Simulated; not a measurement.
**Random alloy of the hcp Ru-Mo line, x = 0.3125 (64 atoms): geometry optimisation**

Aim: bring random alloy of the hcp Ru-Mo line, x = 0.3125 (64 atoms) to a nearby minimum of the energy and see what moves.

Calculated with an electronic-structure code; Kohn-Sham DFT, PBE, PAW (set soft_2), plane waves.

Report form: the programs' logs are mostly left out.

## (1) Starting point

The cell holds 64 atoms: 20 Mo and 44 Ru. Its edges and angles: a = 10.954 Å, b = 10.954 Å, c = 8.760 Å, α = 90.0°, β = 90.0°, γ = 120.0°. It derives from Ru (hcp Ru-Mo) and Mo, repeated 4×4×2. Hcp Ru-Mo: 64 atoms, 20 of 64 Ru sites given to Mo at random, cell and internal coordinates interpolated linearly between the end members (Vegard's rule); not relaxed, displaced by a Gaussian of 0.02 Å. Lattice constants are starting values near those of PBE.

Limits known from the start: The host structure and its lattice constant were typed by rule, without a check against the phase diagram.

## (2) Single point at the start

A single point comes first, to see the forces before anything moves.

Contents of input.yaml:

```yaml
crystal:
  lattice:
    - [10.9539, 0.0, 0.0]
    - [-5.47695, 9.48636, 0.0]
    - [0.0, 0.0, 8.76032]
  atoms:
    - { symbol: Mo, position: [0.00232, 0.99871, 0.99879] }
    - { symbol: Ru, position: [0.08229, 0.16849, 0.24475] }
    - { symbol: Ru, position: [0.00238, 0.9984, 0.50073] }
    - { symbol: Mo, position: [0.08442, 0.16975, 0.7453] }
    - { symbol: Mo, position: [0.99901, 0.24919, 0.00259] }
    - { symbol: Mo, position: [0.08114, 0.4163, 0.248] }
    - { symbol: Ru, position: [0.00069, 0.25123, 0.49749] }
    - { symbol: Ru, position: [0.08637, 0.41857, 0.75115] }
[... 52 atom lines left out ...]
    - { symbol: Mo, position: [0.74801, 0.75066, 0.00115] }
    - { symbol: Mo, position: [0.83558, 0.91643, 0.24859] }
    - { symbol: Ru, position: [0.75128, 0.75051, 0.50064] }
    - { symbol: Ru, position: [0.83442, 0.91911, 0.75084] }
kpoints:
  mp_grid: { grid: [2, 2, 2] }
hamiltonian:
  xc: pbe
scf:
  occupations: { method: fermi_dirac, width: 0.1 }
output:
  forces: true
```

Started as:

```
$ dft run input.yaml --threads 6 --pin off --max-ram 102400MiB --backend cuda --events-out ev --progress --plain --runs-dir out
```

The job ended after 3.8 s (1 × NVIDIA H100 80GB HBM3 with 6 threads of AMD EPYC 7R13 (Zen 3), shared host; peak memory 1.3 GiB).

That memory is the host's; the program planned up to 14.8 GiB on the GPU.

Numbers from this run:

```yaml
free_energy: -357781.1911 eV
free_energy_per_atom: -5590.3311 eV/atom
scf_cycles: 8
r_m_s_force_component: 0.3446 eV/Å
longest_force: 1.23 eV/Å
fermi_energy: 22.45 eV
```

The r.m.s. force component of 0.34 eV/Å sets the starting point.

Length of the force by element:

```
element  coordination  atoms  mean length of the force (eV/Å)  spread  least  most
     Mo           all     20                            0.612   0.218  0.307  1.07
     Ru           all     44                            0.529   0.216  0.216  1.23
```

## (3) Cell and atoms relaxed

The cell is relaxed with the atoms, since the starting lattice needn't suit this functional.

Edit input.yaml of step 2 so:

```diff
@@ -15 +15,5 @@
   forces: true
+relax:
+  f_tol: 0.04
+  max_steps: 150
+  cell: {}
```

It took 18 s on 1 × NVIDIA H100 80GB HBM3 with 6 threads; peak memory 1.4 GiB; 41 s of CPU time.

That memory is the host's; the program planned up to 15 GiB on the GPU.

The program notes that the band table was not solved further than the SCF left it.

The steps of the relaxation:

```
step  energy less that of the first step (eV)  largest force component (eV/Å)  pressure (GPa)  volume (Å³)
   1                                   0.0000                          0.9946            3.97       910.31
   2                                  -0.4349                          0.4588           -5.21       940.94
   3                                  -0.9937                          0.1740           -0.74       924.53
   4                                  -0.9974                          0.3260            0.40       921.24
   5                                  -1.0316                          0.0532           -0.03       922.31
   6                                  -1.0340                          0.0121            0.00       922.25
  7*                                  -1.0383                          0.0122           -0.01       922.25
```

Relaxation steps marked * repeat the geometry before them on a plane-wave basis chosen anew for their cell, so energy and pressure can jump there.

```
     cell as run  before   after  change
           a (Å)  10.954  11.050  +0.9 %
           b (Å)  10.954  11.022  +0.6 %
           c (Å)   8.760   8.746  -0.2 %
           β (°)   90.00   90.04  +0.0 %
           γ (°)  120.00  120.02  +0.0 %
volume (Å³/atom)   14.22   14.41  +1.3 %
```

The atoms that moved most (Å, as changes of fractional coordinates times the final cell):

```
atom      dx      dy      dz  length
Mo62  -0.034   0.015   0.088   0.096
Mo43  -0.080  -0.039  -0.009   0.089
Mo13   0.080  -0.008  -0.036   0.088
Mo48   0.084   0.009   0.004   0.085
 Ru2   0.043  -0.005   0.071   0.083
Ru16   0.040  -0.016  -0.058   0.072
Mo39  -0.024  -0.015   0.064   0.070
Ru51   0.007   0.066  -0.020   0.070
```

The relaxation changed the energy by -16.2 meV/atom, and atoms moved by 0.048 Å r.m.s., 0.096 Å at most.

## (4) Distances and neighbours after relaxation

Bonds before and after, by the cutoffs listed below:

```
 pair  bonds before  bonds after  mean before (Å)  mean after (Å)  spread before (Å)  spread after (Å)
Ru-Ru           182          182            2.721           2.721              0.030             0.035
Ru-Mo           164          164            2.719           2.737              0.035             0.048
Mo-Mo            38           38            2.724           2.765              0.031             0.055
```

Density 11.5 g/cm³, 14.41 Å³ an atom.

g(r), total and by pair (bins of 0.2 Å):

```
r (Å)  total  Ru-Ru  Ru-Mo  Mo-Mo
 2.60   2.54   3.13   2.17   1.29
 2.80   6.68   6.20   6.98   7.83
 3.00   0.00   0.00   0.00   0.00
 3.20   0.00   0.00   0.00   0.00
 3.40   0.00   0.00   0.00   0.00
 3.60   0.00   0.00   0.00   0.00
 3.80   1.94   1.94   2.02   1.50
 4.00   0.37   0.27   0.49   0.35
 4.20   0.04   0.00   0.05   0.20
 4.40   0.55   0.59   0.56   0.28
 4.60   0.28   0.16   0.29   0.85
 4.80   4.28   4.38   4.31   3.64
 5.00   0.10   0.01   0.13   0.36
 5.20   2.48   2.51   2.56   1.98
 5.40   0.40   0.35   0.42   0.50
 5.60   0.74   0.79   0.68   0.77
 5.80   0.00   0.00   0.00   0.00
 6.00   0.19   0.08   0.32   0.15
 6.20   1.64   1.76   1.45   1.79
 6.40   1.23   1.25   1.36   0.58
 6.60   0.60   0.37   0.78   0.97
 6.80   1.32   1.46   1.18   1.25
 7.00   1.31   1.48   1.04   1.64
 7.20   2.10   2.11   2.11   1.96
 7.40   1.22   1.11   1.29   1.40
 7.60   0.01   0.00   0.02   0.00
 7.80   1.12   1.13   1.12   1.06
```

Neighbours by pair of elements; one cutoff, the widest of the pairs' first minima of g(r), serves all pairs of this metal:

```
pair A-B  cutoff (Å)  bonds  mean length (Å)  spread (Å)  shortest (Å)  B about A  A about B
   Ru-Ru        3.23    182             2.72       0.035          2.64       8.27       8.27
   Ru-Mo        3.23    164             2.74       0.048          2.63       3.73        8.2
   Mo-Mo        3.23     38             2.77       0.055          2.64        3.8        3.8
```

How many atoms have how many bonded neighbours:

```
element  mean  12
     Mo    12  20
     Ru    12  44
```

For some of the pairs, g(r) has its first main peak near 2.72 Å (Ru-Ru), 2.74 Å (Ru-Mo) and 2.77 Å (Mo-Mo). By these cutoffs all Mo atoms have 12 and all Ru atoms have 12 bonded neighbours.

## (5) Single point at the relaxed geometry

One more single point at the end of the walk gives the fuller output and checks the residual forces.

Contents of input.yaml:

```yaml
crystal:
  lattice:
    - [11.05022, 0.00613, -0.0036]
    - [-5.5198, 9.54, 0.00034]
    - [-0.00288, -0.00135, 8.74558]
  atoms:
    - { symbol: Mo, position: [0.00459, 0.00147, 0.99958] }
    - { symbol: Ru, position: [0.08596, 0.16796, 0.25287] }
    - { symbol: Ru, position: [0.00139, 0.9995, 0.49914] }
    - { symbol: Mo, position: [0.0871, 0.1691, 0.74085] }
    [... 54 atom lines left out ...]
    - { symbol: Ru, position: [0.75522, 0.50298, 0.50009] }
    - { symbol: Ru, position: [0.83922, 0.66991, 0.74642] }
    - { symbol: Mo, position: [0.74695, 0.74981, 0.99541] }
    - { symbol: Mo, position: [0.83328, 0.91799, 0.25865] }
    - { symbol: Ru, position: [0.75298, 0.75034, 0.50119] }
    - { symbol: Ru, position: [0.83615, 0.91953, 0.7464] }
kpoints:
  mp_grid: { grid: [2, 2, 2] }
hamiltonian:
  xc: pbe
scf:
  occupations: { method: fermi_dirac, width: 0.1 }
output:
  forces: true
  stress: true
  populations: true
  dos:
    method: { smearing: { sigma: 0.08 } }
    de: 0.05
    projected: { site_lists: { Mo: [Mo], Ru: [Ru] } }
  eigenvalues: true
  write_density: true
  write_potential: true
  volumetric_format: npy
```

Elapsed: 7.5 s, on 1 × NVIDIA H100 80GB HBM3 with 6 threads; peak memory 2.4 GiB.

That memory is the host's; the program planned up to 16.7 GiB on the GPU.

Read from the output:

| Property | Result |
| --- | --- |
| free energy | -357782.2294 eV |
| free energy per atom | -5590.3473 eV/atom |
| SCF cycles | 8 |
| pressure | -0.009815 GPa |
| r.m.s. force component | 0.00407 eV/Å |
| longest force | 0.01591 eV/Å |
| Fermi energy | 22.11 eV |
| levels partly filled by over 2 per cent | 206 |
| spilling of the projection | 0.005227 |

Löwdin charges by element (they lack the spilled electrons, 0.080 e an atom on average):

```
element  coordination  atoms  mean charge (e)  spread   least    most
     Mo           all     20           0.0905  0.0123  0.0702   0.113
     Ru           all     44           0.0758  0.0055  0.0646  0.0879
```

Density of states as counts of states in windows of 0.5 eV (from the Fermi level), total and the larger projections:

```
from (eV)  to (eV)  total  Ru d  Mo d  Ru s
      -10     -7.5    0.0   0.0   0.0   0.0
     -7.5       -7    0.3   0.0   0.0   0.3
       -7     -6.5    1.9   0.0   0.0   1.4
     -6.5       -6    3.2   0.1   0.0   2.2
       -6     -5.5    9.3   3.4   1.0   3.7
     -5.5       -5   35.0  22.1   5.8   5.1
       -5     -4.5   51.1  33.8   9.9   4.9
     -4.5       -4   34.7  22.8   7.3   2.4
       -4     -3.5   40.4  29.4   7.9   1.7
     -3.5       -3   47.4  32.8  10.9   1.8
       -3     -2.5   27.1  19.6   6.1   0.7
     -2.5       -2   51.2  38.1   9.7   1.7
       -2     -1.5   50.4  35.9  10.8   1.8
     -1.5       -1   47.8  32.9  11.5   1.5
       -1     -0.5   39.2  24.6  11.8   1.1
     -0.5        0   32.6  19.2  10.1   1.3
        0      0.5   31.7  18.8   9.5   1.6
      0.5        1   23.6  15.7   6.6   0.5
        1      1.5   34.2  23.4   8.7   0.8
      1.5        2   33.8  20.9  10.6   1.1
```

The stored curve holds about 472 of the 984 electrons; the rest, give or take the few that broadening carries across the Fermi level, lie in deeper levels below its range.

The levels nearest the highest filled one (over half full), pooled over k-points and spins:

```
level less the highest filled one (eV)  occupation
                               -0.0113        1.13
                               -0.0094        1.12
                               -0.0064        1.11
                               -0.0055        1.10
                               -0.0025        1.09
                                     0        1.07
                                0.0175       0.987
                                0.0188       0.981
                                0.0285       0.932
                                0.0304       0.922
                                0.0311       0.919
                                0.0329        0.91
```

Electrostatic potential energy in the ab plane at fractional z = 0.000, with atoms of Mo and Ru within 0.2 Å of it. With pseudopotentials it is smooth inside the atoms' cores, unlike the true potential.

Ten even steps from '0' (-79 eV) to '9' (22 eV), each cell a mean:
```
2589962015998510279984003799742
6899975579998645899986568999865
9999999999999999999999999999999
8789999987899998778999987899999
4358998523699974357999643589996
1258984001799631248996212589963
2479962015998522479984224899742
6899975579998656899986568999865
9999999999999999999998999999989
8789999988899999889999998899999
3258998533699974248999754579996
0059984001799720048997312489951
1489961015998400379985213799730
6899975579998645899986457999865
9999999999999999999998899999999
8789999987899999888999987899999
4468998523699975457999632489986
1269984001799741147996100489852
2589962015998521379984003899732
7899975579998655799986568999755
9999999999999889999999999999989
8778999988899999889999988899999
4358998533699974247999632489986
1258984001699720038996100489962
```
Columns run along a (11.1 Å; values clipped at the 3rd and 97th percentile), rows up along b (11.0 Å). Atoms in or near the plane, at fractional coordinates: Mo at (0.00, 0.00), Mo at (0.00, 0.25), Ru at (0.00, 0.50), Mo at (0.01, 0.75), Ru at (0.25, 0.00), Ru at (0.25, 0.25), Ru at (0.25, 0.50), Ru at (0.25, 0.75), Ru at (0.50, 0.00), Mo at (0.50, 0.25), Ru at (0.49, 0.50), Mo at (0.49, 0.75), Ru at (0.75, 0.00), Ru at (0.75, 0.25) and more.

Valence density in the ab plane at fractional z = 0.000, with atoms of Mo and Ru within 0.2 Å of it. It is the smooth field of the valence electrons, not physical close to the nuclei.

Values in units of 1e0 e/Å³, 13 rows by 16 columns, each cell a mean:
```
3.2 0.6 0.9 5.4 4.1 0.6 1.1 5.6 3.9 0.5 1.0 5.4 3.8 0.5 0.8 3.9
0.5 0.5 0.4 0.6 0.5 0.5 0.4 0.6 0.6 0.4 0.4 0.6 0.5 0.4 0.4 0.5
4.4 1.9 0.4 2.4 5.9 2.0 0.4 2.3 4.4 1.3 0.4 2.1 4.4 1.5 0.3 1.7
4.6 1.0 1.0 6.4 5.8 0.9 1.1 5.0 3.8 0.6 1.0 5.0 4.1 0.7 0.7 4.5
0.6 0.4 0.5 1.0 0.5 0.4 0.5 0.9 0.5 0.3 0.5 0.9 0.5 0.3 0.5 1.0
3.9 1.7 0.3 1.1 3.6 1.5 0.4 1.4 3.7 1.3 0.3 0.8 2.6 1.3 0.3 1.2
7.7 1.5 0.8 6.4 7.5 1.4 1.0 7.0 7.0 1.1 0.6 4.5 5.6 1.4 0.8 6.1
1.1 0.3 0.8 2.4 1.1 0.3 0.8 2.3 1.0 0.3 0.7 2.2 1.2 0.3 0.6 2.1
1.8 0.9 0.3 0.7 2.2 1.2 0.3 0.5 1.5 0.8 0.3 0.7 2.1 1.1 0.3 0.6
5.7 1.4 0.6 5.5 8.2 1.8 0.6 4.1 5.6 1.3 0.7 5.7 8.0 1.7 0.6 4.3
1.7 0.4 0.8 3.6 2.0 0.4 0.9 3.3 1.8 0.4 0.9 3.7 2.1 0.4 0.9 3.1
0.9 0.7 0.4 0.4 0.9 0.7 0.4 0.4 0.9 0.6 0.3 0.4 1.0 0.7 0.4 0.4
5.5 2.0 0.5 3.7 7.4 2.2 0.5 4.0 7.3 1.8 0.5 3.9 7.5 2.0 0.4 2.8
```
Columns run along a (11.1 Å), rows up along b (11.0 Å). Atoms in or near the plane, at fractional coordinates: Mo at (0.00, 0.00), Mo at (0.00, 0.25), Ru at (0.00, 0.50), Mo at (0.01, 0.75), Ru at (0.25, 0.00), Ru at (0.25, 0.25), Ru at (0.25, 0.50), Ru at (0.25, 0.75), Ru at (0.50, 0.00), Mo at (0.50, 0.25), Ru at (0.49, 0.50), Mo at (0.49, 0.75), Ru at (0.75, 0.00), Ru at (0.75, 0.25) and more.

Mean Löwdin charges: Mo +0.09, Ru +0.08 e (they miss 0.52 % of the electrons, so they add up to more than the cell's charge). Among metals such projection charges depend strongly on the orbitals used and are no measure of ionicity. Within 0.4 eV of the Fermi level the largest share is Ru d (61 % of the projected weight).

Local excerpt of 13 atoms (numbers count through the whole input) about Mo48, picked at random; x, y, z are measured from there.

```
atom      x      y      z  distance (Å)  bonds  Löwdin charge (e)
Mo48   0.00   0.00   0.00          0.00     12               0.10
Ru49   1.30   0.77   2.18          2.65     12               0.08
Ru51   1.30   0.79  -2.21          2.68     12               0.08
Ru64   2.70   0.00  -0.05          2.70     12               0.07
Mo44   1.32  -2.38  -0.02          2.72     12               0.07
Ru52   1.30   2.39  -0.02          2.72     12               0.07
Ru33  -1.48   0.75   2.18          2.74     12               0.07
Mo45  -0.16  -1.60   2.23          2.75     12               0.07
Ru35  -1.47   0.75  -2.20          2.75     12               0.08
Ru36  -1.41   2.37  -0.02          2.76     12               0.09
Mo47  -0.11  -1.59  -2.25          2.76     12               0.08
Ru28  -1.49  -2.43  -0.03          2.86     12               0.08
Mo32  -2.87  -0.04  -0.01          2.87     12               0.11
```

The column of bonds counts only the pairs Ru-Ru within 3.23 Å, Ru-Mo within 3.23 Å, Mo-Mo within 3.23 Å; other neighbours, such as metal atoms beside each other in a compound, aren't counted, and periodic images can show an atom twice.

## (6) K-mesh 3×3×3

Large cells are often run on few k-points; this run checks whether the reference had enough.

Edit input.yaml of step 5 so:

```diff
@@ -8,3 +8,3 @@
 kpoints:
-  mp_grid: { grid: [2, 2, 2] }
+  mp_grid: { grid: [3, 3, 3] }
 hamiltonian:
@@ -22,4 +22 @@
   eigenvalues: true
-  write_density: true
-  write_potential: true
-  volumetric_format: npy
```

It took 13 s on 1 × NVIDIA H100 80GB HBM3 with 6 threads; peak memory 2.4 GiB; 27 s of CPU time.

That memory is the host's; the program planned up to 26.4 GiB on the GPU.

Geometry and reference: those of the single point at the relaxed geometry.

Forces differ from those of the single point at the relaxed geometry by 32 meV/Å r.m.s.; the energy by -0.83 meV/atom and the pressure by +0.14 GPa. It took 13 s and 8 cycles; the reference's time can't be set against it, since the two runs asked for unlike analyses.

## (7) Functional r2SCAN (500 eV)

The meta-GGA r2SCAN uses the kinetic energy density as well as the density and its gradient. Besides, the cutoff goes from 420 to 500 eV.

This step: Kohn-Sham DFT, r2SCAN, PAW (set soft_2), plane waves.

Edit input.yaml of step 6 so:

```diff
@@ -8,5 +8,5 @@
 kpoints:
-  mp_grid: { grid: [3, 3, 3] }
+  mp_grid: { grid: [2, 2, 2] }
 hamiltonian:
-  xc: pbe
+  xc: r2scan
 scf:
```

It took 10 s on 1 × NVIDIA H100 80GB HBM3 with 6 threads; peak memory 2.8 GiB; 22 s of CPU time.

That memory is the host's; the program planned up to 17.8 GiB on the GPU.

Geometry and reference: those of the single point at the relaxed geometry.

Forces differ from those of the single point at the relaxed geometry by 48 meV/Å r.m.s.; the pressure by -5.3 GPa.

## (8) Functional PBEsol

PBEsol restores the gradient expansion of exchange for slowly varying densities and usually gives shorter bonds in solids than PBE.

This step: Kohn-Sham DFT, PBEsol, PAW (set soft_2), plane waves.

Edit input.yaml of step 7 so:

```diff
@@ -10,3 +10,3 @@
 hamiltonian:
-  xc: r2scan
+  xc: pbesol
 scf:
```

It took 8.7 s on 1 × NVIDIA H100 80GB HBM3 with 6 threads; peak memory 2.4 GiB; 13 s of CPU time.

That memory is the host's; the program planned up to 16.7 GiB on the GPU.

Geometry and reference: those of the single point at the relaxed geometry.

Forces differ from those of the single point at the relaxed geometry by 25 meV/Å r.m.s.; the pressure by -9.5 GPa.

## (9) What each setting buys

Differences are against the single point at the relaxed geometry (Kohn-Sham DFT, PBE, PAW (set soft_2), plane waves), whose r.m.s. force component is 0.00407 eV/Å. Energies are set beside the reference only for runs with its functional, potentials and electron count. Times are for 1 × NVIDIA H100 80GB HBM3 with 6 threads of AMD EPYC 7R13 (Zen 3), shared host. The reference's time includes grids, which some other runs skip.

```
                       run  Δ force, r.m.s. (meV/Å)  Δ energy (meV/atom)  Δ pressure (GPa)  cycles   time  host memory (GiB)  planned on the GPU (GiB)
                 reference                        -                    -                 -       8  7.5 s                2.4                        17
              k-mesh 3×3×3                     32.1               -0.830             0.137       8   13 s                2.4                        26
functional r2SCAN (500 eV)                     47.8                    -             -5.30      13   10 s                2.8                        18
         functional PBEsol                     24.7                    -             -9.52       8  8.7 s                2.4                        17
```

## (10) Results

| Item | Value |
| --- | --- |
| energy change in the relaxation | -16.22 meV/atom |
| r.m.s. displacement | 0.048 Å |
| largest displacement | 0.096 Å |
| free energy per atom | -5590.3473 eV/atom |
| density | 11.46 g/cm³ |
| pressure | -0.009815 GPa |
| r.m.s. force component | 0.00407 eV/Å |
| wall time of the 6 DFT runs | 61 s |

Relaxation lowers the energy by 16.2 meV/atom and moves atoms by 0.048 Å r.m.s.; the r.m.s. force component goes from 0.34 to 0.0041 eV/Å. Displacements are taken in the final cell, so they leave out its strain. By the final cutoffs no bond was broken or made. The cell grew by 1.3 % in volume. First to last step the energy falls by 1.038 eV, across changes of basis; the largest move, 0.10 Å, is that of Mo62. The Mo-Mo bonds change most in mean length: from 2.724 Å (spread 0.031) to 2.765 Å (spread 0.055). With the cutoffs above, all Mo atoms have 12 and all Ru atoms have 12 bonded neighbours. 206 levels are partly filled, by over 2 % (on the run's k-points), as in a metal.

Among the changes of functional, dispersion, potentials or spin set against this reference, functional r2SCAN (500 eV) moves the forces most, by 48 meV/Å r.m.s.

[Logs are printed without paths, hosts, clocks, repeated set-up lines and the standing remarks that a program may print on its own settings, such as how far it seeks lower states.]

[Hosts, paths, dates, database ids (printed as entryN), source tags and the programs' standing remarks are cut or masked in the printed files.]
